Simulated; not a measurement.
**Simulated STM of antimonene, 3 layers, AA'**

The cell holds 6 atoms: 6 Sb. Cell: a = 4.082 Å, b = 4.082 Å, c = 30.561 Å, α = 90.0°, β = 90.0°, γ = 120.0°. Vacuum lies along c.

```xyz
6
Lattice="4.0820 0.0000 0.0000 -2.0410 3.5351 0.0000 0.0000 0.0000 30.5612" Properties=species:S:1:pos:R:3
Sb    2.0410    1.1784    8.5000
Sb    0.0000    2.3568   10.1195
Sb    0.0000    2.3568   14.4704
Sb    2.0410    1.1784   16.0908
Sb    2.0410    1.1784   20.4417
Sb    0.0000    2.3568   22.0612
```

| Quantity | Value |
| --- | --- |
| method | plane-wave DFT, r2SCAN-D4, built-in PAW; Tersoff-Hamann images (and 1 further level or step) |
| program | unnamed code |
| settings of one run | cutoff 500 eV, 18×18×1 k-mesh, smearing width 0.05 eV, surface antimonene, 3 layers, AA', biases (-0.8, -2, -3, 0.8, 2, 3) V, heights (3.5) Å |
| cost | 4 runs, 6.1 min in all on 4 threads of Arm Neoverse V1, shared host (the runs of this entry) |
| notes | The program’s warnings: xc potential rough in thin density. Spin-orbit coupling is left out, which matters for the bands of elements this heavy. |
| filled states, sample bias -0.8 V, setpoint the mean density at 3.5 Å | corrugation 0.31 Å, highest over Sb |
| filled states, sample bias -2 V, setpoint the mean density at 3.5 Å | corrugation 0.45 Å, highest over Sb |
| filled states, sample bias -3 V, setpoint the mean density at 3.5 Å | corrugation 0.49 Å, highest over Sb |
| empty states, sample bias +0.8 V, setpoint the mean density at 3.5 Å | corrugation 0.10 Å, highest 2.4 Å off the nearest upper atom (Sb) |
| empty states, sample bias +2 V, setpoint the mean density at 3.5 Å | corrugation 0.086 Å, highest 2.4 Å off the nearest upper atom (Sb) |
| empty states, sample bias +3 V, setpoint the mean density at 3.5 Å | corrugation 0.10 Å, highest over Sb |

The bright spots lie over Sb in the filled states and over a site between the upper atoms or, by bias and height, over Sb in the empty states, with corrugations from 0.086 to 0.49 Å. Atoms moved by up to 1.3 Å in the relaxation, so the end structure is to be read from its coordinates and not from the name.

[Logs are printed without paths, hosts, clocks, repeated set-up lines and the standing remarks that a program may print on its own settings, such as how far it seeks lower states.]

[Hosts, paths, dates, database ids (printed as entryN), source tags and the programs' standing remarks are cut or masked in the printed files.]
